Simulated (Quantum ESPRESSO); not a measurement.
# Ag3TeBr (invented, antiperovskite type): band edges, effective masses and transport, part 5 of 7

How do electrons and holes move in Ag3TeBr (invented, antiperovskite type)? Find the band edges, their curvature and the transport coefficients against doping.

Quantum ESPRESSO 7.5; DFT PBE, scalar-relativistic, plane waves, SSSP efficiency pseudopotentials.

So far, gap on the ground-state mesh (eV): step 3 (relaxation) 1.27. The relaxed cell has a = 5.370 Å (conventional setting).

## (6) Bands along a path

The levels are followed along a path through the zone.

A path through the symmetry points, for the eye.

File bands.in:

```
&CONTROL
  verbosity = 'high'
  calculation = 'bands'
  prefix      = 'x'
  outdir      = './tmp'
  pseudo_dir  = './pseudo'
/
&SYSTEM
  nbnd = 46
  ibrav       = 0
  nat         = 5
  ntyp        = 3
  ecutwfc     = 45.0
  ecutrho     = 360.0
  occupations = 'smearing'
  smearing    = 'mv'
  degauss     = 0.02
/
&ELECTRONS
  diago_full_acc = .true.
  diago_thr_init = 1.0d-9
  conv_thr         = 1.0d-12
  mixing_beta      = 0.7
  electron_maxstep = 100
/
ATOMIC_SPECIES
 Br     79.9040  Br.upf
 Te    127.6000  Te.upf
 Ag    107.8682  Ag.upf
CELL_PARAMETERS angstrom
     5.369742686    0.000000000    0.000000000
     0.000000000    5.369742686    0.000000000
     0.000000000    0.000000000    5.369742686
ATOMIC_POSITIONS crystal
 Br     0.000000000   0.000000000   0.000000000
 Te     0.500000000   0.500000000   0.500000000
 Ag     0.500000000   0.500000000   0.000000000
 Ag     0.500000000   0.000000000   0.500000000
 Ag     0.000000000   0.500000000   0.500000000
K_POINTS crystal
 50
   0.000000000  0.000000000  0.000000000 1
   0.000000000  0.062500000  0.000000000 1
   0.000000000  0.125000000  0.000000000 1
   0.000000000  0.187500000  0.000000000 1
   0.000000000  0.250000000  0.000000000 1
   0.000000000  0.312500000  0.000000000 1
   0.000000000  0.375000000  0.000000000 1
   0.000000000  0.437500000  0.000000000 1
      [... 42 more points cut here ...]
```

The run is started by

```console
OMP_NUM_THREADS=1 mpirun -n 4 pw.x -nk 4 -in bands.in > bands.out
```

The program printed:

```text
[banner, memory and clock lines left out]
Program PWSCF v.7.5

     Atomic positions and unit cell read from directory:
     ./tmp/x.save/

     Message from routine setup:
     using ibrav=0 with symmetry is DISCOURAGED, use correct ibrav instead

     G-vector sticks info

     bravais-lattice index     =            0
     lattice parameter (alat)  =      10.1473  a.u.
     unit-cell volume          =    1044.8574 (a.u.)^3
     number of atoms/cell      =            5
     number of atomic types    =            3
     number of electrons       =        70.00
     number of Kohn-Sham states=           46
     kinetic-energy cutoff     =      45.0000  Ry
     charge density cutoff     =     360.0000  Ry
     Exchange-correlation= PBE
                           (   1   4   3   4   0   0   0)

     celldm(1)=  10.147343  celldm(2)=   0.000000  celldm(3)=   0.000000
     celldm(4)=   0.000000  celldm(5)=   0.000000  celldm(6)=   0.000000

     crystal axes: (cart. coord. in units of alat)
               a(1) = (   1.000000   0.000000   0.000000 )
               a(2) = (   0.000000   1.000000   0.000000 )
               a(3) = (   0.000000   0.000000   1.000000 )

     reciprocal axes: (cart. coord. in units 2 pi/alat)
               b(1) = (  1.000000  0.000000  0.000000 )
               b(2) = (  0.000000  1.000000  0.000000 )
               b(3) = (  0.000000  0.000000  1.000000 )

     PseudoPot. # 1 for Br read from file:
     ./pseudo/Br.upf
     Pseudo is Ultrasoft + core correction, Zval =  7.0
     Using radial grid of  879 points,  6 beta functions with:
                l(1) =   0
                l(2) =   0
                l(3) =   1
                l(4) =   1
                l(5) =   2
                l(6) =   2
     Q(r) pseudized with  8 coefficients,  rinner =    1.100   1.100   1.100
                                                       1.100   1.100

     PseudoPot. # 2 for Te read from file:
     ./pseudo/Te.upf
     Pseudo is Ultrasoft + core correction, Zval =  6.0
     Using radial grid of  891 points,  5 beta functions with:
                l(1) =   0
                l(2) =   0
                l(3) =   1
                l(4) =   1
                l(5) =   2
     Q(r) pseudized with  6 coefficients,  rinner =    1.800   1.800   1.800
                                                       1.800   1.800

     PseudoPot. # 3 for Ag read from file:
     ./pseudo/Ag.upf
     Pseudo is Norm-conserving, Zval = 19.0
     Using radial grid of 1398 points,  6 beta functions with:
                l(1) =   0
                l(2) =   0
                l(3) =   1
                l(4) =   1
                l(5) =   2
                l(6) =   2

     atomic species   valence    mass     pseudopotential
     Br                7.00    79.90400     Br( 1.00)
     Te                6.00   127.60000     Te( 1.00)
     Ag               19.00   107.86820     Ag( 1.00)

     48 Sym. Ops., with inversion, found

   Cartesian axes

     site n.     atom                  positions (alat units)
         1        Br     tau(   1) = (   0.0000000   0.0000000   0.0000000  )
         2        Te     tau(   2) = (   0.5000000   0.5000000   0.5000000  )
         3        Ag     tau(   3) = (   0.5000000   0.5000000   0.0000000  )
         4        Ag     tau(   4) = (   0.5000000   0.0000000   0.5000000  )
         5        Ag     tau(   5) = (   0.0000000   0.5000000   0.5000000  )

   Crystallographic axes

     site n.     atom                  positions (cryst. coord.)
         1        Br     tau(   1) = (  0.0000000  0.0000000  0.0000000  )
         2        Te     tau(   2) = (  0.5000000  0.5000000  0.5000000  )
         3        Ag     tau(   3) = (  0.5000000  0.5000000  0.0000000  )
         4        Ag     tau(   4) = (  0.5000000  0.0000000  0.5000000  )
         5        Ag     tau(   5) = (  0.0000000  0.5000000  0.5000000  )

     number of k points=    50  Marzari-Vanderbilt smearing, width (Ry)=  0.0200
                       cart. coord. in units 2pi/alat
        k(    1) = (   0.0000000   0.0000000   0.0000000), wk =   0.0400000
        k(    2) = (   0.0000000   0.0625000   0.0000000), wk =   0.0400000
        k(    3) = (   0.0000000   0.1250000   0.0000000), wk =   0.0400000
        k(    4) = (   0.0000000   0.1875000   0.0000000), wk =   0.0400000
        k(    5) = (   0.0000000   0.2500000   0.0000000), wk =   0.0400000
        k(    6) = (   0.0000000   0.3125000   0.0000000), wk =   0.0400000
        [...]

                       cryst. coord.
        k(    1) = (   0.0000000   0.0000000   0.0000000), wk =   0.0400000
        k(    2) = (   0.0000000   0.0625000   0.0000000), wk =   0.0400000
        k(    3) = (   0.0000000   0.1250000   0.0000000), wk =   0.0400000
        k(    4) = (   0.0000000   0.1875000   0.0000000), wk =   0.0400000
        k(    5) = (   0.0000000   0.2500000   0.0000000), wk =   0.0400000
        k(    6) = (   0.0000000   0.3125000   0.0000000), wk =   0.0400000
        [...]

     Dense  grid:   120473 G-vectors     FFT dimensions: (  64,  64,  64)

     Smooth grid:    42691 G-vectors     FFT dimensions: (  45,  45,  45)

     Dynamical RAM for                 wfc:       3.74 MB

     Dynamical RAM for     wfc (w. buffer):       3.74 MB

     Dynamical RAM for           str. fact:       5.51 MB

     Dynamical RAM for           local pot:       0.00 MB

     Dynamical RAM for          nlocal pot:       6.91 MB

     Dynamical RAM for                qrad:       4.57 MB

     Dynamical RAM for          rho,v,vnew:      11.51 MB

     Dynamical RAM for           G-vectors:       7.22 MB

     Dynamical RAM for          h,s,v(r/c):       0.39 MB

     Dynamical RAM for          <psi|beta>:       0.06 MB

     Dynamical RAM for                 psi:       7.48 MB

     Dynamical RAM for                hpsi:       7.48 MB

     Dynamical RAM for                spsi:       7.48 MB

     Dynamical RAM for      wfcinit/wfcrot:       7.53 MB

     Dynamical RAM for           addusdens:      87.32 MB

     The potential is recalculated from file :
     ./tmp/x.save/charge-density

     Starting wfcs are   38 randomized atomic wfcs +    8 random wfcs

     Band Structure Calculation
     Davidson diagonalization with overlap

     Computing kpt #:     1  of    13 on this pool

     Computing kpt #:     2  of    13 on this pool

     Computing kpt #:     3  of    13 on this pool

     Computing kpt #:     4  of    13 on this pool

     Computing kpt #:     5  of    13 on this pool

     Computing kpt #:     6  of    13 on this pool

     Computing kpt #:     7  of    13 on this pool

     Computing kpt #:     8  of    13 on this pool

     Computing kpt #:     9  of    13 on this pool

     Computing kpt #:    10  of    13 on this pool

     Computing kpt #:    11  of    13 on this pool

     Computing kpt #:    12  of    13 on this pool

     Computing kpt #:    13  of    13 on this pool

     ethr =  1.00E-09,  avg # of iterations = 38.3

     End of band structure calculation

          k = 0.0000 0.0000 0.0000 (  5377 PWs)   bands (ev):

   -84.9933 -84.9931 -84.9931 -48.5997 -48.5997 -48.5997 -48.3876 -48.3876
   -48.3876 -48.3873 -48.3873 -48.3873  -6.8614  -5.7162   2.1837   2.1837
     2.1837   2.3609   2.3609   2.7421   2.7421   2.9619   2.9619   2.9619
     2.9759   2.9759   2.9759   3.0637   3.1716   3.3322   3.3322   3.3322
     5.1555   5.1555   5.1555   7.0518   7.7268   7.7268  13.2709  13.2709
    13.2709  13.2851  13.2851  13.2851  14.5205  14.5205

          k = 0.0000 0.0625 0.0000 (  5357 PWs)   bands (ev):

   -84.9933 -84.9931 -84.9931 -48.5997 -48.5997 -48.5997 -48.3876 -48.3876
   -48.3876 -48.3873 -48.3873 -48.3873  -6.8605  -5.7092   2.1805   2.1805
     2.1845   2.2623   2.3610   2.7417   2.7463   2.9061   2.9061   2.9619
     2.9729   2.9729   2.9751   3.0077   3.1687   3.4037   3.4037   3.4308
     5.1251   5.1581   5.1581   7.1428   7.7347   7.7941  13.1049  13.1105
    13.1105  13.2245  13.2431  13.2431  14.5331  14.7290

          k = 0.0000 0.1250 0.0000 (  5337 PWs)   bands (ev):

   -84.9933 -84.9931 -84.9931 -48.5997 -48.5997 -48.5996 -48.3876 -48.3876
   -48.3876 -48.3874 -48.3874 -48.3873  -6.8578  -5.6891   2.0140   2.1706
     2.1706   2.1869   2.3616   2.7394   2.7586   2.8003   2.8003   2.9476
     2.9621   2.9665   2.9665   2.9728   3.1599   3.5532   3.5532   3.5848
     5.0515   5.1647   5.1647   7.3568   7.7575   8.0223  12.7434  12.7898
    12.7898  13.0628  13.1304  13.1304  14.5710  15.1903

          k = 0.0000 0.1875 0.0000 (  5318 PWs)   bands (ev):

   -84.9933 -84.9931 -84.9931 -48.5997 -48.5997 -48.5996 -48.3876 -48.3876
   -48.3876 -48.3874 -48.3874 -48.3873  -6.8538  -5.6583   1.7040   2.1540
     2.1540   2.1907   2.3624   2.6982   2.6982   2.7321   2.7782   2.9145
     2.9572   2.9572   2.9621   2.9694   3.1456   3.7117   3.7248   3.7248
     4.9650   5.1725   5.1725   7.5848   7.7934   8.4507  12.3424  12.4590
    12.4590  12.8456  12.9696  12.9696  14.6338  15.4734

     [... levels at further points cut ...]
          k = 0.5000 0.5000 0.0000 (  5280 PWs)   bands (ev):

   -84.9932 -84.9932 -84.9932 -48.6012 -48.5997 -48.5977 -48.3886 -48.3875
   -48.3875 -48.3875 -48.3875 -48.3863  -6.8279  -5.2771   0.5697   0.5697
     1.7281   2.5355   2.5355   2.5528   2.5528   2.7191   2.7251   2.7390
     2.9008   2.9008   2.9511   2.9526   3.0547   3.8621   3.8621   4.8823
     5.3214   5.7811   5.7811   7.4073   8.3328  10.8601  10.8601  12.2793
    12.2793  13.1368  13.1368  13.2441  13.4569  15.6325

     XML data file, pseudopotentials, collected wavefunctions
```

Wall time 40 s (4 MPI ranks of Intel Xeon Platinum 8488C (Sapphire Rapids), shared host); peak memory 0.16 GiB.

The electronic bands at the labelled points (eV, zero at the Fermi or highest occupied level of the dense run; v1 is the highest filled band, c1 the lowest empty one):

```csv
point,v4,v3,v2,v1,c1,c2,c3,c4
Γ,-3.38,-1.55,-1.55,-1.55,0.34,1.02,1.02,6.56
halfway,-2.81,-1.82,-1.53,-1.53,1.08,1.13,2.33,5.26
X,-2.40,-1.98,-1.56,-1.56,1.27,1.54,4.31,4.49
halfway,-2.11,-1.47,-1.31,-1.20,1.05,2.65,2.80,4.49
M,-1.83,-1.39,-0.93,-0.93,0.70,1.62,4.15,4.15
halfway,-2.46,-1.60,-1.49,-1.24,1.09,2.48,2.54,3.72
Γ,-3.38,-1.55,-1.55,-1.55,0.34,1.02,1.02,6.56
halfway,-2.51,-1.38,-1.38,-1.19,2.57,2.57,2.65,3.36
R,-2.17,-1.80,-1.80,-1.80,3.05,3.05,3.05,5.51
halfway,-1.94,-1.84,-1.11,-1.11,2.52,2.60,2.75,3.35
X,-2.40,-1.98,-1.56,-1.56,1.27,1.54,4.31,4.49
jump to R,-2.17,-1.80,-1.80,-1.80,3.05,3.05,3.05,5.51
halfway,-1.83,-1.81,-1.23,-1.23,2.33,2.46,3.43,3.43
M,-1.83,-1.39,-0.93,-0.93,0.70,1.62,4.15,4.15
```

On this path the gap is indirect, 1.27 eV, with the valence top at M and the conduction bottom at Γ. The least direct gap is 1.63 eV.

[end of part 5 of 7]

[Launcher and loader lines and one remark on files are left out of these logs.]

[Logs are printed without paths, hosts, clocks, repeated set-up lines and the standing remarks that a program may print on its own settings, such as how far it seeks lower states.]

[Hosts, paths, dates, database ids (printed as entryN), source tags and the programs' standing remarks are cut or masked in the printed files.]
